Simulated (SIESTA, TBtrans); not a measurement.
# Transport through 13 atomic layers of InAs(001), As-terminated, between Mo(100) leads (relaxed at zero bias, lead layers held)

Aim: how much does the transmission of 13 atomic layers of InAs(001), As-terminated, between Mo(100) leads (relaxed at zero bias, lead layers held) hang on the level of theory, and what does each level cost? The current runs along the third cell vector; the first and last atoms are layers of the leads.

Method: PBE, numerical atomic orbitals (DZP), PseudoDojo norm-conserving files converted to PSML; other levels are named step by step, in the first sound run; inputs show where later runs differ, in SIESTA 5.4.2 and TBtrans 5.4.2.

**1. The structure**

The cell holds 39 atoms: 26 Mo, 7 As and 6 In. Cell: a = 4.469 Å, b = 4.469 Å, c = 40.587 Å, α = 90.0°, β = 90.0°, γ = 90.0°. Regions: left electrode layer, 8 atoms (8 Mo); scattering region, 23 atoms (10 Mo, 7 As and 6 In); right electrode layer, 8 atoms (8 Mo). The structure's axis is c.

**2. Relaxation with the leads held**

Contact distances set the coupling to the leads, so they are relaxed before any transport step; the lead layers are held so that they stay copies of the electrode cell.

RELAX.fdf

```
SystemLabel RELAX
NumberOfAtoms 39
NumberOfSpecies 3
%block ChemicalSpeciesLabel
  1 42 Mo
  2 33 As
  3 49 In
%endblock ChemicalSpeciesLabel
LatticeConstant 1.0 Ang
%block LatticeVectors
  4.468915 0.000000 0.000000
  0.000000 4.468915 0.000000
  0.000000 0.000000 40.586815
%endblock LatticeVectors
AtomicCoordinatesFormat Ang
%block AtomicCoordinatesAndAtomicSpecies
  0.000000 0.000000 0.790000 1
  2.234457 2.234457 0.790000 1
  2.234457 0.000000 2.370000 1
  0.000000 2.234457 2.370000 1
  0.000000 0.000000 3.950000 1
  2.234457 2.234457 3.950000 1
  2.234457 0.000000 5.530000 1
  0.000000 2.234457 5.530000 1
  0.000000 0.000000 7.110000 1
  2.234457 2.234457 7.110000 1
  2.234457 0.000000 8.690000 1
  0.000000 2.234457 8.690000 1
  0.000000 0.000000 10.393907 2
  2.234457 0.000000 11.912157 3
  2.234457 2.234457 13.430407 2
  0.000000 2.234457 14.948657 3
  0.000000 0.000000 16.466907 2
  2.234457 0.000000 17.985157 3
  2.234457 2.234457 19.503407 2
  0.000000 2.234457 21.021657 3
  0.000000 0.000000 22.539907 2
  2.234457 0.000000 24.058157 3
  2.234457 2.234457 25.576407 2
  0.000000 2.234457 27.094657 3
  0.000000 0.000000 28.612907 2
  2.234457 0.000000 30.316815 1
  0.000000 2.234457 30.316815 1
  0.000000 0.000000 31.896815 1
  2.234457 2.234457 31.896815 1
  2.234457 0.000000 33.476815 1
  0.000000 2.234457 33.476815 1
  0.000000 0.000000 35.056815 1
  2.234457 2.234457 35.056815 1
  2.234457 0.000000 36.636815 1
  0.000000 2.234457 36.636815 1
  0.000000 0.000000 38.216815 1
  2.234457 2.234457 38.216815 1
  2.234457 0.000000 39.796815 1
  0.000000 2.234457 39.796815 1
%endblock AtomicCoordinatesAndAtomicSpecies
XC.Functional GGA
XC.Authors PBE
PAO.BasisSize DZP
PAO.EnergyShift 0.01 Ry
PAO.SplitNorm 0.15
Mesh.Cutoff 200 Ry
ElectronicTemperature 1200 K
Spin non-polarized
MaxSCFIterations 100
SCF.MustConverge false
SCF.DM.Tolerance 0.001
SCF.H.Tolerance 0.01 eV
SCF.Mixer.Method Pulay
SCF.Mixer.Weight 0.1
SCF.Mixer.History 8
WriteMullikenPop 1
%block kgrid.MonkhorstPack
  3 0 0 0.0
  0 3 0 0.0
  0 0 1 0.0
%endblock kgrid.MonkhorstPack
MD.TypeOfRun Broyden
MD.Steps 14
MD.MaxForceTol 0.1 eV/Ang
MD.MaxDispl 0.15 Ang
Geometry.Must.Converge false
WriteForces true
WriteMDXmol true
%block Geometry.Constraints
  atom [1 -- 8]
  atom [32 -- 39]
%endblock Geometry.Constraints
```

The run is started by

```console
> OMP_NUM_THREADS=1 mpirun -n 4 siesta RELAX.fdf > relax.out
```

The program printed:

```text
[set-up: chosen lines alone; mixer, timer, moment and ruler lines and repeats of a warning are left out throughout]
                           *  WELCOME TO SIESTA  *
reinit: Reading from file RELAX.fdf
reinit: System Label: RELAX
Semicore shell(s) with  8 electrons included in the valence for Mo
Semicore shell(s) with 10 electrons included in the valence for As
Semicore shell(s) with 10 electrons included in the valence for In
%block PAO.Basis                 # Define Basis set
# WARNING: This information might be incomplete!
Mo                    5                    # Species label, number of l-shells
 n=4   0   1                         # n, l, Nzeta
   2.931
   1.000
 n=5   0   2                         # n, l, Nzeta
   7.780      5.825
   1.000      1.000
 n=4   1   1                         # n, l, Nzeta
   3.346
   1.000
 n=5   1   1                         # n, l, Nzeta
   7.780
   1.000
 n=4   2   2                         # n, l, Nzeta
   5.681      3.889
   1.000      1.000
As                    4                    # Species label, number of l-shells
 n=4   0   2                         # n, l, Nzeta
   4.878      3.442
   1.000      1.000
 n=4   1   2                         # n, l, Nzeta
   6.330      4.543
   1.000      1.000
 n=3   2   1                         # n, l, Nzeta
   2.547
   1.000
 n=4   2   1                         # n, l, Nzeta
   6.330
   1.000
In                    4                    # Species label, number of l-shells
 n=5   0   2                         # n, l, Nzeta
   6.130      4.466
   1.000      1.000
 n=5   1   2                         # n, l, Nzeta
   8.345      6.217
   1.000      1.000
 n=4   2   1                         # n, l, Nzeta
   3.597
   1.000
 n=5   2   1                         # n, l, Nzeta
   8.345
   1.000
%endblock PAO.Basis
siesta: System type = bulk
initatomlists: Number of atoms, orbitals, and projectors:     39   728   702
redata: Spin configuration                          = none
redata: Mesh Cutoff                                 =   200.0000 Ry
redata: Max. number of SCF Iter                     =      100
Total number of electrons:   547.000000
siesta: k-grid: Number of k-points = 5
  [ 1 -- 8 ]
  [ 32 -- 39 ]
                        Begin Broyden opt. move =      0
Attempting to read DM from file... Failed...
InitMesh: MESH = 40 x 40 x 360 = 576000
InitMesh: Mesh cutoff (required, used) =   200.000   217.439 Ry
[...]
iscf     Eharris(eV)        E_KS(eV)     FreeEng(eV)     dDmax    Ef(eV) dHmax(eV)
   scf:    1   -79946.066483   -80503.189805   -80503.965851  1.105099 -2.309670 86.379310
   scf:    2    75170.910993   -30586.971185   -30588.032340  2.656193 -6.111180**********
   scf:    3   -68464.762414   -79944.718520   -79945.380402  2.858338 -3.006868187.451615
   scf:    4   -80915.382335   -80682.042714   -80682.617322  0.388401 -2.829092 42.308646
   scf:    5   -80733.125102   -80713.974763   -80714.583294  0.100783 -2.894566 23.518108
   scf:    6   -80730.712483   -80723.387858   -80724.031962  0.091189 -3.012391 14.046282
   scf:    7   -80709.140813   -80720.427388   -80721.091799  0.053570 -3.066684 21.378954
   scf:    8   -80709.413025   -80727.456856   -80728.337946  0.199234 -3.450690 20.871353
   scf:    9   -80739.685564   -80736.887392   -80737.783050  0.076609 -3.583872  6.151848
   scf:   10   -80736.949332   -80737.040147   -80737.944678  0.016867 -3.586003  4.963557
   scf:   11   -80737.167884   -80737.565623   -80738.452295  0.018064 -3.533717  1.939178
   scf:   12   -80737.654317   -80737.676839   -80738.578621  0.021056 -3.575342  0.477331
[... 131 or more further cycles, with the geometry moves between them ...]
   scf:    2   -22150.788444   -61246.735324   -61247.983848  2.117245 -4.522633977.582597
   scf:    3   -80321.179661   -80713.294176   -80714.074254  2.104318 -3.574188 32.114435
   scf:    4   -80731.081389   -80733.189870   -80734.030776  0.073663 -3.589463 14.915901
   scf:    5   -80738.036398   -80738.464770   -80739.287850  0.039127 -3.522206  3.394617
   scf:    6   -80738.646593   -80738.589321   -80739.414297  0.005550 -3.526734  2.128242
   scf:    7   -80738.654104   -80738.626915   -80739.452028  0.002820 -3.530233  1.805486
   scf:    8   -80738.670326   -80738.650079   -80739.475136  0.000974 -3.532870  1.472458
   scf:    9   -80738.709748   -80738.688431   -80739.513729  0.002389 -3.538939  0.547128
   scf:   10   -80738.692829   -80738.695199   -80739.520570  0.002041 -3.544454  0.098529
   scf:   11   -80738.695370   -80738.695395   -80739.520792  0.000222 -3.543941  0.012429
   scf:   12   -80738.695363   -80738.695381   -80739.520805  0.000105 -3.544045  0.010083
   scf:   13   -80738.695314   -80738.695349   -80739.520818  0.000207 -3.544107  0.005191
SCF Convergence by DM+H criterion
max |DM_out - DM_in|         :     0.0002066812
max |H_out - H_in|      (eV) :     0.0051910780
SCF cycle converged after 13 iterations
[...]
siesta: E_KS(eV) =           -80738.6953
[...]
Max    0.075214    constrained
[...]
outcoor: Relaxed atomic coordinates (Ang):
[...]
siesta: Final energy (eV):
siesta:  Band Struct. =  -14697.266643
siesta:       Kinetic =   37051.083364
siesta:       Hartree =  136161.780408
siesta:         Edftu =       0.000000
siesta:       Eso     =       0.000000
siesta:    Ext. field =       0.000000
siesta:         Exch. =  -14091.143717
siesta:         Corr. =    -986.736238
siesta:     Bulk bias =       0.000000
siesta:   Exch.-corr. =  -15077.879955
siesta:  Ion-electron = -311575.091618
siesta:       Ion-ion =   72701.412451
siesta:       Ekinion =       0.000000
siesta: D3 dispersion =       0.000000
siesta:         Total =  -80738.695349
siesta:         Fermi =      -3.544107
[...]
WARNING: BASIS_ENTHALPY and BASIS_HARRIS_ENTHALPY files are deprecated. They will be removed in future releases.
[...]
Job completed
Job completed
```

It took 14 min on 4 MPI ranks of Arm Neoverse V1, shared host; peak memory 1.3 GiB.

Step by step:

```
step  energy less that of the first step (eV)
   1                                   0.0000
   2                                  -0.1946
   3                                  -0.7813
   4                                  -0.8300
   5                                  -0.8960
   6                                  -0.9117
   7                                  -0.9750
   8                                  -0.9848
   9                                  -0.9832
```

The atoms that moved most (Å):

```
atom     dx     dy      dz  length
As25  0.000  0.000   0.407   0.407
As13  0.000  0.000  -0.396   0.396
Mo26  0.000  0.000   0.116   0.116
Mo12  0.000  0.000  -0.099   0.099
Mo27  0.000  0.000   0.068   0.068
Mo11  0.000  0.000  -0.050   0.050
Mo31  0.000  0.000   0.045   0.045
Mo10  0.000  0.000   0.040   0.040
```

Final coordinates:

```xyz
39
Lattice="4.4689 0.0000 0.0000 0.0000 4.4689 0.0000 0.0000 0.0000 40.5868" Properties=species:S:1:pos:R:3 pbc="T T T"
Mo    0.0000    0.0000    0.7900
Mo    2.2345    2.2345    0.7900
Mo    2.2345    0.0000    2.3700
Mo    0.0000    2.2345    2.3700
Mo    0.0000    0.0000    3.9500
Mo    2.2345    2.2345    3.9500
Mo    2.2345    0.0000    5.5300
Mo    0.0000    2.2345    5.5300
Mo    0.0000    0.0000    7.0888
Mo    2.2345    2.2345    7.1499
Mo    2.2345    0.0000    8.6400
Mo    0.0000    2.2345    8.5914
As    0.0000    0.0000    9.9975
In    2.2345    0.0000   11.8836
As    2.2345    2.2345   13.4354
In    0.0000    2.2345   14.9840
As    0.0000    0.0000   16.4855
In    2.2345    0.0000   17.9985
As    2.2345    2.2345   19.5033
In    0.0000    2.2345   21.0078
As    0.0000    0.0000   22.5208
In    2.2345    0.0000   24.0225
As    2.2345    2.2345   25.5716
In    0.0000    2.2345   27.1258
As    0.0000    0.0000   29.0195
Mo    2.2345    0.0000   30.4324
Mo    0.0000    2.2345   30.3847
Mo    0.0000    0.0000   31.9312
Mo    2.2345    2.2345   31.8674
Mo    2.2345    0.0000   33.5116
Mo    0.0000    2.2345   33.5221
Mo    0.0000    0.0000   35.0568
Mo    2.2345    2.2345   35.0568
Mo    2.2345    0.0000   36.6368
Mo    0.0000    2.2345   36.6368
Mo    0.0000    0.0000   38.2168
Mo    2.2345    2.2345   38.2168
Mo    2.2345    0.0000   39.7968
Mo    0.0000    2.2345   39.7968
```

This step gave:

```
free energy                            : -80739.5208 eV
Fermi energy                           : -3.544 eV
orbitals                               : 728
largest force component on a free atom : 0.07521 eV/Å
geometry steps                         : 10
```

The path lists 9 of the run's 10 geometries; the energy of the last one is missing from the table. From the first geometry to the last the energy changes by -0.992 eV.

**3. One principal layer of the lead**

This step: PBE, numerical atomic orbitals (DZP), PseudoDojo norm-conserving files converted to PSML; periodic bulk run (SIESTA 5.4.2).

System of this step: principal layer of the lead. The cell holds 8 atoms: 8 Mo. Its edges and angles: a = 4.469 Å, b = 4.469 Å, c = 6.320 Å, α = 90.0°, β = 90.0°, γ = 90.0°. The structure's axis is c.

The half-infinite leads enter through self-energies, which come from the Hamiltonian of one bulk principal layer. This run also gives the lead's Fermi level, to which the junction is matched.

ELEC.fdf

```
SystemLabel ELEC
NumberOfAtoms 8
NumberOfSpecies 3
%block ChemicalSpeciesLabel
  1 42 Mo
  2 33 As
  3 49 In
%endblock ChemicalSpeciesLabel
LatticeConstant 1.0 Ang
%block LatticeVectors
  4.468915 0.000000 0.000000
  0.000000 4.468915 0.000000
  0.000000 0.000000 6.320000
%endblock LatticeVectors
AtomicCoordinatesFormat Ang
%block AtomicCoordinatesAndAtomicSpecies
  0.000000 0.000000 0.790000 1
  2.234457 2.234457 0.790000 1
  2.234457 0.000000 2.370000 1
  0.000000 2.234457 2.370000 1
  0.000000 0.000000 3.950000 1
  2.234457 2.234457 3.950000 1
  2.234457 0.000000 5.530000 1
  0.000000 2.234457 5.530000 1
%endblock AtomicCoordinatesAndAtomicSpecies
XC.Functional GGA
XC.Authors PBE
PAO.BasisSize DZP
PAO.EnergyShift 0.01 Ry
PAO.SplitNorm 0.15
Mesh.Cutoff 300 Ry
ElectronicTemperature 300 K
Spin non-polarized
MaxSCFIterations 200
SCF.MustConverge true
SCF.DM.Tolerance 0.0001
SCF.H.Tolerance 0.001 eV
SCF.Mixer.Method Pulay
SCF.Mixer.Weight 0.05
SCF.Mixer.History 10
WriteMullikenPop 1
%block kgrid.MonkhorstPack
  6 0 0 0.0
  0 6 0 0.0
  0 0 16 0.0
%endblock kgrid.MonkhorstPack
Diag.ParallelOverK true
TS.HS.Save true
TS.DE.Save true
```

The run is started by

```console
> OMP_NUM_THREADS=1 mpirun -n 4 siesta ELEC.fdf > periodic.lead.out
```

The program printed:

```text
[set-up: chosen lines alone; mixer, timer, moment and ruler lines and repeats of a warning are left out throughout]
                           *  WELCOME TO SIESTA  *
reinit: Reading from file ELEC.fdf
reinit: System Label: ELEC
Semicore shell(s) with  8 electrons included in the valence for Mo
Semicore shell(s) with 10 electrons included in the valence for As
Semicore shell(s) with 10 electrons included in the valence for In
%block PAO.Basis                 # Define Basis set
# WARNING: This information might be incomplete!
Mo                    5                    # Species label, number of l-shells
 n=4   0   1                         # n, l, Nzeta
   2.931
   1.000
 n=5   0   2                         # n, l, Nzeta
   7.780      5.825
   1.000      1.000
 n=4   1   1                         # n, l, Nzeta
   3.346
   1.000
 n=5   1   1                         # n, l, Nzeta
   7.780
   1.000
 n=4   2   2                         # n, l, Nzeta
   5.681      3.889
   1.000      1.000
As                    4                    # Species label, number of l-shells
 n=4   0   2                         # n, l, Nzeta
   4.878      3.442
   1.000      1.000
 n=4   1   2                         # n, l, Nzeta
   6.330      4.543
   1.000      1.000
 n=3   2   1                         # n, l, Nzeta
   2.547
   1.000
 n=4   2   1                         # n, l, Nzeta
   6.330
   1.000
In                    4                    # Species label, number of l-shells
 n=5   0   2                         # n, l, Nzeta
   6.130      4.466
   1.000      1.000
 n=5   1   2                         # n, l, Nzeta
   8.345      6.217
   1.000      1.000
 n=4   2   1                         # n, l, Nzeta
   3.597
   1.000
 n=5   2   1                         # n, l, Nzeta
   8.345
   1.000
%endblock PAO.Basis
siesta: System type = bulk
initatomlists: Number of atoms, orbitals, and projectors:      8   152   144
redata: Spin configuration                          = none
redata: Mesh Cutoff                                 =   300.0000 Ry
redata: Max. number of SCF Iter                     =      200
Total number of electrons:   112.000000
siesta: k-grid: Number of k-points = 312
Attempting to read DM from file... Failed...
InitMesh: MESH = 48 x 48 x 72 = 165888
InitMesh: Mesh cutoff (required, used) =   300.000   318.846 Ry
[...]
iscf     Eharris(eV)        E_KS(eV)     FreeEng(eV)     dDmax    Ef(eV) dHmax(eV)
   scf:    1   -15228.026392   -15282.080019   -15282.086068  0.473146 -1.941998  6.671241
   scf:    2   -15285.446603   -15283.779786   -15283.787186  0.041579 -2.069887  6.099442
   scf:    3   -15297.134639   -15292.533700   -15292.544712  0.371680 -3.377809  0.167185
   scf:    4   -15292.480397   -15292.524088   -15292.534600  0.028680 -3.270029  0.376602
   scf:    5   -15292.563736   -15292.546920   -15292.557836  0.012454 -3.362046  0.092857
   scf:    6   -15292.549168   -15292.548451   -15292.559475  0.004490 -3.390117  0.005574
   scf:    7   -15292.548478   -15292.548469   -15292.559480  0.000588 -3.388213  0.004340
   scf:    8   -15292.548470   -15292.548470   -15292.559481  0.000041 -3.388457  0.003493
   scf:    9   -15292.548469   -15292.548469   -15292.559481  0.000014 -3.388521  0.003238
mix: Pulay -- inversion failed, > SVD [rank/size] 3 / 8
   scf:   10   -15292.548465   -15292.548468   -15292.559484  0.000174 -3.389556  0.000514
   scf:   11   -15292.548468   -15292.548468   -15292.559484  0.000011 -3.389479  0.000284
SCF Convergence by DM+H criterion
max |DM_out - DM_in|         :     0.0000109131
max |H_out - H_in|      (eV) :     0.0002837423
SCF cycle converged after 11 iterations
[...]
siesta: E_KS(eV) =           -15292.5485
[...]
Max    0.000007    constrained
[...]
siesta: Final energy (eV):
siesta:  Band Struct. =   -3197.837389
siesta:       Kinetic =    4821.119728
siesta:       Hartree =    1931.747087
siesta:         Edftu =       0.000000
siesta:       Eso     =       0.000000
siesta:    Ext. field =       0.000000
siesta:         Exch. =   -2067.482586
siesta:         Corr. =    -172.708916
siesta:     Bulk bias =       0.000000
siesta:   Exch.-corr. =   -2240.191502
siesta:  Ion-electron =   -9558.795292
siesta:       Ion-ion =  -10246.428489
siesta:       Ekinion =       0.000000
siesta: D3 dispersion =       0.000000
siesta:         Total =  -15292.548468
siesta:         Fermi =      -3.389479
[...]
WARNING: BASIS_ENTHALPY and BASIS_HARRIS_ENTHALPY files are deprecated. They will be removed in future releases.
[...]
Mulliken Atomic Populations:
Atom #   charge [q] valence [e]  Species
     1     0.000001   13.999999  Mo
     2    -0.000001   14.000001  Mo
     3     0.000000   14.000000  Mo
     4     0.000000   14.000000  Mo
     5     0.000001   13.999999  Mo
     6    -0.000001   14.000001  Mo
     7     0.000000   14.000000  Mo
     8     0.000000   14.000000  Mo
--------------------
 Total     0.000000
[...]
Job completed
Job completed
```

It took 35 s on 4 MPI ranks; peak memory 0.93 GiB.

Numbers from this step:

```yaml
free_energy: -15292.5595 eV
fermi_energy: -3.389 eV
orbitals: 152
largest_coupling_past_the_next_principal_layer: 4.31e-7 eV
```

SIESTA lists orbital radii in bohr. The longest on the lead's atoms, 7.78 bohr, is 4.12 Å, so two such orbitals overlap up to 8.23 Å; the nearest atoms of layers two apart are 8.21 Å apart. The projectors of the pseudopotentials let the Hamiltonian reach a little farther than the overlap.

The open system couples each principal layer to its neighbours alone. The stored Hamiltonian's elements past the next layer are 4.3e-7 eV at most, small enough to leave out.

(Part 1 of 3 ends here.)

[Logs are printed without paths, hosts, clocks, repeated set-up lines and the standing remarks that a program may print on its own settings, such as how far it seeks lower states.]

[Hosts, paths, dates, database ids (printed as entryN), source tags and the programs' standing remarks are cut or masked in the printed files.]

[The hand estimate by Mott's formula is printed only where it lies within 25 % of the full integral.]
